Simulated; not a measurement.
## SnS (puckered): band edges against the vacuum level

Aim: where the band edges of SnS (puckered) lie below the vacuum, level by level.

Main program and level: unnamed code; density functionals and G0W0, plane waves, PAW, Coulomb interaction cut off across the vacuum.

### Step 1. The structure

The cell holds 12 atoms: 6 Sn and 6 S. Its edges and angles: a = 4.264 Å, b = 4.019 Å, c = 51.300 Å, α = 90.0°, β = 90.0°, γ = 90.0°. Regions: layer 1, 4 atoms (2 Sn and 2 S); layer 2, 4 atoms (2 Sn and 2 S); layer 3, 4 atoms (2 Sn and 2 S). Vacuum lies along c.

As a file:

```cif
data_structure
_symmetry_space_group_name_H-M 'P 1'
_symmetry_Int_Tables_number 1
_cell_length_a 4.2640
_cell_length_b 4.0191
_cell_length_c 51.3000
_cell_angle_alpha 90.000
_cell_angle_beta 90.000
_cell_angle_gamma 90.000
_cell_volume 879.15
loop_
_atom_site_label
_atom_site_type_symbol
_atom_site_fract_x
_atom_site_fract_y
_atom_site_fract_z
_atom_site_occupancy
Sn1 Sn 0.10397 0.25000 0.36322 1
Sn2 Sn 0.60941 0.75000 0.41994 1
S3 S 0.52436 0.75000 0.36935 1
S4 S 0.02502 0.25000 0.41366 1
Sn5 Sn 0.89416 0.75000 0.52852 1
Sn6 Sn 0.39416 0.25000 0.47148 1
S7 S 0.48308 0.25000 0.52234 1
S8 S 0.98308 0.75000 0.47766 1
Sn9 Sn 0.10941 0.25000 0.58006 1
Sn10 Sn 0.60397 0.75000 0.63678 1
S11 S 0.52502 0.75000 0.58634 1
S12 S 0.02436 0.25000 0.63065 1
```

The structure was relaxed with PBE-D3(BJ). The runs that relaxed it are not among those shown. The default PAW set here is soft_2. Its files were made with PBE. The Coulomb interaction is cut off across the vacuum.

### Step 2. PBE, 4×6×1 mesh

Levels along a band path, at the cheap level, show where the edges lie and whether the meshes to come will hold them.

This step: DFT, PBE, plane waves, PAW.

The input, input.yaml:

```yaml
crystal:
  lattice:
    - [4.2639620041, 0.0, 0.0]
    - [0.0, 4.0191213987, 0.0]
    - [0.0, 0.0, 51.3]
  atoms:
    - { symbol: Sn, position: [0.1039745906, 0.25, 0.3632162494] }
    - { symbol: Sn, position: [0.6094063758, 0.75, 0.4199363656] }
    - { symbol: S, position: [0.5243604677, 0.75, 0.3693505101] }
    - { symbol: S, position: [0.0250223334, 0.25, 0.4136603584] }
    - { symbol: Sn, position: [0.8941586969, 0.75, 0.5285210091] }
    - { symbol: Sn, position: [0.3941586969, 0.25, 0.4714789909] }
    - { symbol: S, position: [0.4830775357, 0.25, 0.5223380763] }
    - { symbol: S, position: [0.9830775357, 0.75, 0.4776619237] }
    - { symbol: Sn, position: [0.1094063758, 0.25, 0.5800636344] }
    - { symbol: Sn, position: [0.6039745906, 0.75, 0.6367837506] }
    - { symbol: S, position: [0.5250223334, 0.75, 0.5863396416] }
    - { symbol: S, position: [0.0243604677, 0.25, 0.6306494899] }
  periodic: [true, true, false]
kpoints:
  mp_grid: { grid: [4, 6, 1] }
  band_path:
    path: [[0, 0, 0], [0.5, 0, 0], [0.5, 0.5, 0], [0, 0.5, 0], [0, 0, 0]]
    npoints: 10
hamiltonian:
  xc: pbe
scf:
  occupations: { method: fermi_dirac, width: 0.02 }
  n_extra_bands: 8
output:
  eigenvalues: true
  write_density: true
  write_potential: true
  elf: true
  volumetric_format: npy
```

Launch:

```bash
$ dft run input.yaml --threads 3 --pin off --max-ram 92160MiB --backend cuda --events-out ev --progress --plain --runs-dir out --devices 1 --max-vram 13GiB  # rebuilt from the run's record
```

Numbers of over 12 decimals in the logs are rounded to 6 here.

What it wrote:

```text
scf.n_extra_bands = 8 over 60 filled bands (N_el = 120.0): the run solves 68 bands
GPUs: using 1 of 1 available (devices: 1).
Engine: dft, x86_64-unknown-linux-gnu
Pseudopotentials: kind: paw
Pseudopotential: Sn, paw, valence charge 14, recommended cutoff 420 eV (normal), Sn.paw
Pseudopotential: S, paw, valence charge 6, recommended cutoff 420 eV (normal), S.paw
Functional definition: PBE
  parameter kappa = 0.804
  parameter beta = 0.066725
  exchange = pbe_x(kappa = kappa, mu = beta*pi^2/3)
  correlation = pbe_c(beta = beta)
device memory: the entry about to start is reckoned to put 7.3 GiB on a device that reports 37.6 GiB free (of which the cap on the GPU budget leaves the run 13.0 GiB)
GPU FFT provider: cuFFT
GPU libraries: cuBLAS 13.8.2, cuFFT 12.4.0, cuSOLVER 12.3.4
Crystal: 12 atoms, lattice volume = 879.148 Å³
Basis set: ecut = 420 eV, 17165 PW (Γ)
Bands: 68, of which v1, the nominal top of the filled ones, is band 60 counted from 1 (59 counted from 0)
Symmetry: 4 space group operations
Space group: Pmn21 (ITA 31), of the structure as read, at distance tolerance 9.6e-5 Å
k-points: 12 of 24 (time reversal used)
Non-local potential: Sn, projectors of the file, l = 0: 2, l = 1: 2, l = 2: 2, l = 3: 2
Non-local potential: S, projectors of the file, l = 0: 2, l = 1: 2, l = 2: 2
PAW form: soft (Blöchl's): semilocal exchange-correlation on the pseudo side does not see the compensation charge
PAW one-centre angular grid: Sn, 590 points (default); XC on 64 Gauss nodes
PAW one-centre angular grid: S, 110 points (default); XC on 64 Gauss nodes
Initial density: superposition of atomic densities (neutral atoms: chi_scale 0, normalization atom), corrected by the library's trained network
Initial wavefunctions: pseudopotential atomic-orbital guess
GPU buffer pool allocated for 291600 grid points (all kernels)
GPU transforms: local potential and band sums: pruned to the plane-wave sphere, on 30×27×360
Functional: x = pbe(κ = 0.804, μ = 0.219515), c = pbe(β = 0.066725)
SCF iter   1: F=—  HF=-41562.869648 eV  |F-HF|=—  |Δ(HF+E_count)|=         —  Δρ=9.90e-4  dr2=3.03e-2  ethr=1.77e-3  ⟨swp⟩=12.8  Hψ=4821  notcnv=0  defer=1
preconditioner: auto → Resta (q_TF=auto, 1.958 Å⁻¹)  ε∞=1.8  [insulator: Δε(μ)=0.958 eV  Ē_g=15.759 eV  σ=0.020 eV  W_gap=1.00  n_scr=110 (ndim 8)  ℏωp=13.7 eV  f_vac=0.651  D(μ)=0.00/eV (n_scr^D=0)  ε∞_Penn≈1.8  vacuum switching on, ρ_ref=1.8e-2 e/Å³]
SCF iter   2: F=—  HF=-41562.873180 eV  |F-HF|=—  |Δ(HF+E_count)|=   3.53e-3  Δρ=7.39e-4  dr2=7.54e-2  ethr=2.52e-5  ⟨swp⟩=5.7  Hψ=2396  notcnv=0  defer=33
SCF iter   3: F=—  HF=-41562.867090 eV  |F-HF|=—  |Δ(HF+E_count)|=   6.09e-3  Δρ=3.44e-4  dr2=6.03e-3  ethr=2.52e-5  ⟨swp⟩=3.8  Hψ=1161  notcnv=0  defer=33
SCF iter   4: F=—  HF=-41562.866738 eV  |F-HF|=—  |Δ(HF+E_count)|=   3.53e-4  Δρ=1.60e-4  dr2=2.41e-4  ethr=5.03e-6  ⟨swp⟩=2.9  Hψ=1109  notcnv=0  defer=33
SCF iter   5: F=—  HF=-41562.866833 eV  |F-HF|=—  |Δ(HF+E_count)|=   9.54e-5  Δρ=5.37e-5  dr2=2.30e-5  ethr=2.00e-7  ⟨swp⟩=3.8  Hψ=1887  notcnv=0  defer=33
SCF iter   6: F=—  HF=-41562.867442 eV  |F-HF|=—  |Δ(HF+E_count)|=   6.09e-4  Δρ=1.49e-5  dr2=3.06e-6  ethr=1.92e-8  ⟨swp⟩=2.8  Hψ=1652  notcnv=0  defer=33
SCF iter   7: F=—  HF=-41562.867443 eV  |F-HF|=—  |Δ(HF+E_count)|=   8.26e-7  Δρ=5.43e-6  dr2=8.44e-7  ethr=2.55e-9  ⟨swp⟩=3.2  Hψ=1806  notcnv=0  defer=33
SCF iter   8: F=-41562.867443 eV  HF=-41562.867443 eV  |F-HF|=4.21e-8  |Δ(HF+E_count)|=   5.34e-8  Δρ=2.57e-6  dr2=7.27e-8  ethr=8.33e-11  ⟨swp⟩=12.8  Hψ=3867  notcnv=0
SCF 1 converged in 8 iterations: F = -41562.867443 eV  dr2 = 7.27e-8
[...]
device memory: the entry about to start is reckoned to put 5.4 GiB on a device that reports 37.7 GiB free (of which the cap on the GPU budget leaves the run 12.9 GiB)
NSCF: frozen V_eff on 41 k-points
WARN: The output density's exchange-correlation potential varies sharply where the density is thin. Do not read a vacuum level from v_tot or v_xc, or from such a field of the output density. On a cell that repeats whose density bears no net charge and no dipole along the vacuum's axis use v_es (v_loc + v_h of the components); under efield.dipole_correction with no amplitude use v_es + v_field, which holds any externa [...]
SCF converged after 8 iterations
Free energy (F): -41562.867443 eV
Harris-Foulkes:  -41562.867443 eV  (|F-HF|=4.21e-8)
Internal energy: -41562.867443 eV  (E = F + TS)
E sigma→0 (E₀):  -41562.867443 eV
Fermi energy:    -3.888304 eV
--- Per-component energies (eV) ---
  E_band       = -2117.204752
  E_kinetic    = 1751.741732
  E_local      = -563304.244715  (includes V_loc(G=0)·N_el)
  E_nonlocal   = -24.637622
  E_hartree    = 281348.698427
  E_xc         = -2881.362153
  E_vxc        = -1102.966284  (∫ρ·V_xc dr)
  E_paw        = -28403.411060  (= ΣΔE_a)
  E_vpaw       = -2134.512369  (= ΣTr[D̂ρ^β])
  E_aug_tail   = 0.000007  (compensation charges beyond the density's cutoff)
  E_ewald      = 269950.347940
  E_smearing   = -0.000000  (= −TS)
  E_closure    = -0.000000  (closes the sum)
  Σ components = -41562.867443   (vs F -41562.867443, Δ=0.00e0)
--- Band table (eV; the first three rows and the last of 12) ---
  k-point 0: bands = [... 56 lower, -6.1351, -5.0422, -4.8506, -4.8445, -3.2744, -2.3470, -1.4364 (-1.4364°), -1.4298 (-1.4298°), ... 4 higher]
  k-point 1: bands = [... 56 lower, -5.5571, -5.0187, -4.9587, -4.8461, -3.0426, -2.1734, -2.1107, -1.6357 (-1.6357°), ... 4 higher]
  k-point 2: bands = [... 56 lower, -5.2201, -5.1865, -4.8544, -4.5914, -3.4040, -2.9949, -2.4670, -2.4180, ... 4 higher]
  k-point 11: bands = [... 56 lower, -6.0749, -6.0749, -5.8533, -5.8533, -1.5863, -1.5863, -1.3838, -1.3838, ... 4 higher]
  ° read free of the cell's end (the report's vacuum.weakly_bound_levels)
```

Run time: 11 s. Hardware: 1 × NVIDIA H100 80GB HBM3 (shared by 6 runs) with 3 threads of AMD EPYC 7R13 (Zen 3), shared host; peak memory 1.3 GiB; 23 s of CPU time.

This step gave:

```yaml
filled_bands: 60
gap: 0.9182 eV
valence_top_at: k = (0.450, 0.000, 0.000)
conduction_bottom_at: k = (0.000, 0.333, 0.000)
least_direct_gap: 1.187 eV
cell_height: 51.3 Å
thickness_between_outer_atoms: 14.03 Å
ionisation_potential_top_face: 4.322 eV
electron_affinity_top_face: 3.404 eV
```

The gap is indirect, with the least direct gap 0.27 eV higher.

The planar mean of the electrostatic potential energy oscillates, so the rows of the table below give means over windows of 2.78 Å about each position, cut where the curve ends. Its maxima inside the range that stand out by 2 % of the span (Å: eV): -5.6: -2.29, -2.9: -2.14, 0.0: -2.26, 2.9: -2.14, 5.6: -2.29. Its minima: -6.6: -11.0, -4.6: -11.0, -1.0: -11.0, 1.0: -11.0, 4.6: -11.0, 6.6: -11.0.

The planar mean of the electrostatic potential energy by height above the sheet's middle; means over each step:

height above the sheet's middle (Å), planar mean of the electrostatic potential energy (eV) and a bar from the least value:
```
   -12.57        0.0 ##############################
    -9.79       -0.1 #############################
    -7.02       -6.4 #
    -4.24       -6.6 
    -1.46       -6.6 
     1.32       -6.6 
     4.10       -6.6 
     6.88       -6.5 #
     9.66       -0.2 #############################
    12.44        0.0 ##############################
```

### Step 3. HSE06, 4×6×1 mesh

HSE06 mixes in a quarter of exact exchange at short range. Exchange couples all pairs of k points, which makes a full band path dear, so levels are read on the mesh and at chosen points.

This step: DFT, HSE06, plane waves, PAW.

Edit input.yaml of step 2 so:

```diff
@@ -22,8 +22,14 @@
   band_path:
-    path: [[0, 0, 0], [0.5, 0, 0], [0.5, 0.5, 0], [0, 0.5, 0], [0, 0, 0]]
-    npoints: 10
+    path:
+      - [0.0, 0.0, 0.0]
+      - [0.5, 0.0, 0.0]
+      - [0.5, 0.5, 0.0]
+      - [0.0, 0.5, 0.0]
+      - [0.45, 0.0, 0.0]
+      - [0.0, 0.3333333333, 0.0]
+    npoints: 1
 hamiltonian:
-  xc: pbe
+  xc: hse06
 scf:
-  occupations: { method: fermi_dirac, width: 0.02 }
+  occupations: { method: fixed }
   n_extra_bands: 8
@@ -31,5 +37 @@
   eigenvalues: true
-  write_density: true
-  write_potential: true
-  elf: true
-  volumetric_format: npy
```

What it wrote:

```text
[...]
GPUs: using 1 of 1 available (devices: 1).
[...]
davidson cushion auto → on  (no smearing: the cushion is to keep the highest requested band from converging to the state above it; pin scf.eigensolver.cushion to override)
[...]
GPU FFT provider: cuFFT
GPU libraries: cuBLAS 13.8.2, cuFFT 12.4.0, cuSOLVER 12.3.4
Crystal: 12 atoms, lattice volume = 879.148 Å³
Basis set: ecut = 420 eV, 17165 PW (Γ)
Bands: 68, of which v1, the nominal top of the filled ones, is band 60 counted from 1 (59 counted from 0)
[... 1 set-up line left out ...]
[...]
k-points: 12 of 24 (time reversal used)
[...]
GPU buffer pool allocated for 291600 grid points (all kernels)
[...]
SCF iter   1: F=—  HF=-41562.846869 eV  |F-HF|=—  |Δ(HF+E_count)|=         —  Δρ=1.27e-3  dr2=4.07e-2  ethr=1.77e-3  ⟨swp⟩=9.7  Hψ=3839  notcnv=0
[...]
NSCF: frozen V_eff on 6 k-points
hybrid SCF converged: 2 outer / 12 inner (+7 warm-up), last move |dexx| = 1.02e-5 eV, tail = 3.57e-7 eV
Stability not checked: this state was not tested for a lower state beside it, because the functional holds exact exchange (a hybrid, or Hartree-Fock), whose exchange loop this test does not read (fock_operator; see scf.lower_state_search)
Free energy (F): -41590.306794 eV
Frozen-core exchange: fock
[...]
Internal energy: -41590.306794 eV  (E = F + TS)
E sigma→0 (E₀):  -41590.306794 eV
Fermi energy:    -4.583383 eV
[...]
--- Band table (eV; the first three rows and the last of 12) ---
  k-point 0: bands = [... 56 lower, -6.6740, -5.5216, -5.2929, -5.2901, -3.0959, -2.1213, -1.1733, -1.1695, ... 4 higher]
  k-point 1: bands = [... 56 lower, -5.9959, -5.4926, -5.3782, -5.2453, -2.8397, -1.9383, -1.8768, -1.3657, ... 4 higher]
  k-point 2: bands = [... 56 lower, -5.6588, -5.6171, -5.2282, -4.9108, -3.2466, -2.8238, -2.2414, -2.1601, ... 4 higher]
  k-point 11: bands = [... 56 lower, -6.6703, -6.6703, -6.4262, -6.4262, -1.3070, -1.3070, -1.0829, -1.0829, ... 4 higher]
  the weakly bound empty levels are not read free of the cell's end (exact_exchange)
```

It took 2 min on 1 × NVIDIA H100 80GB HBM3 (shared by 6 runs) with 3 threads; peak memory 2.6 GiB.

This step gave:

| Property | Result |
| --- | --- |
| gap | 1.293 eV |
| valence top at | k = (0.450, 0.000, 0.000) |
| conduction bottom at | k = (0.000, 0.333, 0.000) |
| least direct gap | 1.659 eV |
| cell height | 51.3 Å |
| thickness between outer atoms | 14.03 Å |
| ionisation potential (top face) | 4.539 eV |
| electron affinity (top face) | 3.247 eV |
| exact-exchange fraction | 0.25 |

The gap stands +0.37 eV against PBE.

### Step 4. G0W0@PBE, 765 bands, 6×6×1 mesh

Now the one-shot GW correction: screening in the RPA, then the self-energy of the levels asked for.

This step: G0W0 on PBE, plane waves, PAW.

Edit input.yaml of step 3 so:

```diff
@@ -20,18 +20,12 @@
 kpoints:
-  mp_grid: { grid: [4, 6, 1] }
-  band_path:
-    path:
-      - [0.0, 0.0, 0.0]
-      - [0.5, 0.0, 0.0]
-      - [0.5, 0.5, 0.0]
-      - [0.0, 0.5, 0.0]
-      - [0.45, 0.0, 0.0]
-      - [0.0, 0.3333333333, 0.0]
-    npoints: 1
+  mp_grid: { grid: [6, 6, 1] }
 hamiltonian:
-  xc: hse06
+  xc: pbe
 scf:
   occupations: { method: fixed }
-  n_extra_bands: 8
-output:
-  eigenvalues: true
+gw:
+  n_empty_bands: 705
+  ecut_chi: 50
+  qp_bands: [v4, c4]
+  qp_kpoints: band_edges
+  screening: { model: contour_deformation }
```

What it wrote:

```text
GPUs: using 1 of 1 available (devices: 1).
[...]
GPU FFT provider: cuFFT
GPU libraries: cuBLAS 13.8.2, cuFFT 12.4.0, cuSOLVER 12.3.4
Crystal: 12 atoms, lattice volume = 879.148 Å³
Basis set: ecut = 420 eV, 17165 PW (Γ)
Bands: 72, of which v1, the nominal top of the filled ones, is band 60 counted from 1 (59 counted from 0)
[... 1 set-up line left out ...]
[...]
k-points: 16 of 36 (time reversal used)
[...]
0    64     -1.4336    -6.9765    -3.7604   -11.0515  0.7563    -1.1160    -1.1190  root
[...]
12    61     -2.9117    -9.0398    -2.9731   -12.3799  0.7611    -2.5414    -2.5447  root
    12    62     -2.9117    -9.0398    -2.9731   -12.3799  0.7611    -2.5414    -2.5447  root
    12    63     -2.6381    -8.9431    -3.0341   -12.3984  0.7520    -2.2117    -2.2169  root
    12    64     -2.6381    -8.9431    -3.0341   -12.3984  0.7520    -2.2117    -2.2169  root
[key lines of the parts left out:]
SCF converged after 8 iterations
Free energy (F): -41562.851666 eV
Fermi energy:    -4.375708 eV
```

Elapsed: 3.6 min, on 1 × NVIDIA H100 80GB HBM3 (shared by 6 runs) with 3 threads; peak memory 6.4 GiB; 6 min of CPU time.

Numbers from this step:

```yaml
bands_summed: 765
plane_waves_in_the_screening_matrix: 751
g0w0_gap_on_the_mesh: 1.242 eV
k_of_the_valence_top: -0.5, 0, 0
k_of_the_conduction_bottom: 0, 0.3333, 0
starting_gap_on_the_mesh: 0.9684 eV
least_direct_g0w0_gap_on_the_computed_points: 1.557 eV
```

The gap on the mesh goes from 0.97 eV to 1.24 eV, a correction of +0.27 eV. Between the two edge states, bare exchange in place of the xc potential would open the gap by 3.71 eV, and correlation takes back 3.43 eV. The start differs from the 0.92 eV found before because this mesh misses an edge.

### Step 5. G0W0@PBE, 1764 bands, 6×6×1 mesh

Another rung: the empty bands reach about as high as the screening cutoff, so the two stay in balance.

Edit input.yaml of step 4 so:

```diff
@@ -25,5 +25,6 @@
   occupations: { method: fixed }
+  convergence: { dr2_threshold: 1.0e-10 }
 gw:
-  n_empty_bands: 705
-  ecut_chi: 50
+  n_empty_bands: 1704
+  ecut_chi: 90.0
   qp_bands: [v4, c4]
```

What it wrote:

```text
GPUs: using 1 of 1 available (devices: 1).
[...]
GPU FFT provider: cuFFT
GPU libraries: cuBLAS 13.8.2, cuFFT 12.4.0, cuSOLVER 12.3.4
Crystal: 12 atoms, lattice volume = 879.148 Å³
Basis set: ecut = 420 eV, 17165 PW (Γ)
Bands: 72, of which v1, the nominal top of the filled ones, is band 60 counted from 1 (59 counted from 0)
[... 1 set-up line left out ...]
[...]
k-points: 16 of 36 (time reversal used)
[...]
0    64     -1.4336    -6.9766    -3.9305   -11.0515  0.7542    -1.2888    -1.2892  root
[...]
12    61     -2.9118    -9.0397    -3.1953   -12.3799  0.7583    -2.7665    -2.7670  root
    12    62     -2.9118    -9.0397    -3.1953   -12.3799  0.7583    -2.7665    -2.7670  root
    12    63     -2.6382    -8.9432    -3.2472   -12.3985  0.7490    -2.4290    -2.4301  root
    12    64     -2.6382    -8.9432    -3.2472   -12.3985  0.7490    -2.4290    -2.4301  root
[key lines of the parts left out:]
SCF converged after 11 iterations
Free energy (F): -41562.851666 eV
Fermi energy:    -4.375786 eV
```

Run time: 13 min. Hardware: 1 × NVIDIA H100 80GB HBM3 (shared by 6 runs) with 3 threads; peak memory 16 GiB.

This step gave:

```
bands summed                                 : 1764
plane waves in the screening matrix          : 1699
G0W0 gap on the mesh                         : 1.358 eV
k of the valence top                         : -0.5, 0, 0
k of the conduction bottom                   : 0, 0.3333, 0
starting gap on the mesh                     : 0.9684 eV
least direct G0W0 gap on the computed points : 1.658 eV
```

Against the run with 6×6×1 mesh, 705 empty bands, screening to 50 eV, the gap moves by +0.12 eV.

### Step 6. Edges on one scale

Energies in eV below the vacuum level of the top face. Times are wall times on 1 × NVIDIA H100 80GB HBM3 (shared by 6 runs) with 3 threads of AMD EPYC 7R13 (Zen 3), shared host, good to a factor of about two.

```tsv
level	mesh	ionisation potential	electron affinity	difference	time
PBE	4×6×1	4.32	3.40	0.92	11 s
HSE06	4×6×1	4.54	3.25	1.29	2 min
G0W0@PBE, 765 bands	6×6×1	4.32	3.08	1.24	3.6 min
G0W0@PBE, 1764 bands	6×6×1	4.64	3.28	1.36	13 min
```

### Step 7. What came out

| Property | Result |
| --- | --- |
| PBE | IP 4.32 eV, EA 3.40 eV |
| HSE06 | IP 4.54 eV, EA 3.25 eV |
| G0W0@PBE, 1764 bands (short of the band limit) | IP 4.64 eV, EA 3.28 eV |
| estimated G0W0 limit | IP 4.88 eV, EA 3.43 eV |
| known limits | not at the basis limit; coarse mesh for a sheet; no spin-orbit coupling |

What this shows: From 765 to 1764 bands the ionisation potential grows by +0.31 eV while the gap changes by +0.12 eV. A line in one over the bands estimates limits of 4.88 eV and 3.43 eV. The 6×6×1 mesh misses a band edge: over a band path and the mesh of a run apart the PBE gap is 0.92 eV, so the G0W0 gap over the zone may lie about 0.05 eV below its value on the mesh. Absolute G0W0 levels, the valence edge above all, usually converge more slowly with bands than the gap, and all values hold for this one mesh. The mesh in the plane is coarse for a sheet; gap and any exciton binding can still move on denser ones. The many-body steps are scalar-relativistic: spin-orbit coupling is not in them.

[Paths, hosts, dates, memory and timing lines, banners, echoed tables and standing remarks are left out of the program output.]

[Logs are printed without paths, hosts, clocks, repeated set-up lines and the standing remarks that a program may print on its own settings, such as how far it seeks lower states.]

[Runs of the session that timed out or met a known fault of the program may be left out.]

[Cells called generated may have been cut or substituted from an entry of the Crystallography Open Database or the Materials Project.]

[Hosts, paths, dates, database ids (printed as entryN), source tags and the programs' standing remarks are cut or masked in the printed files.]
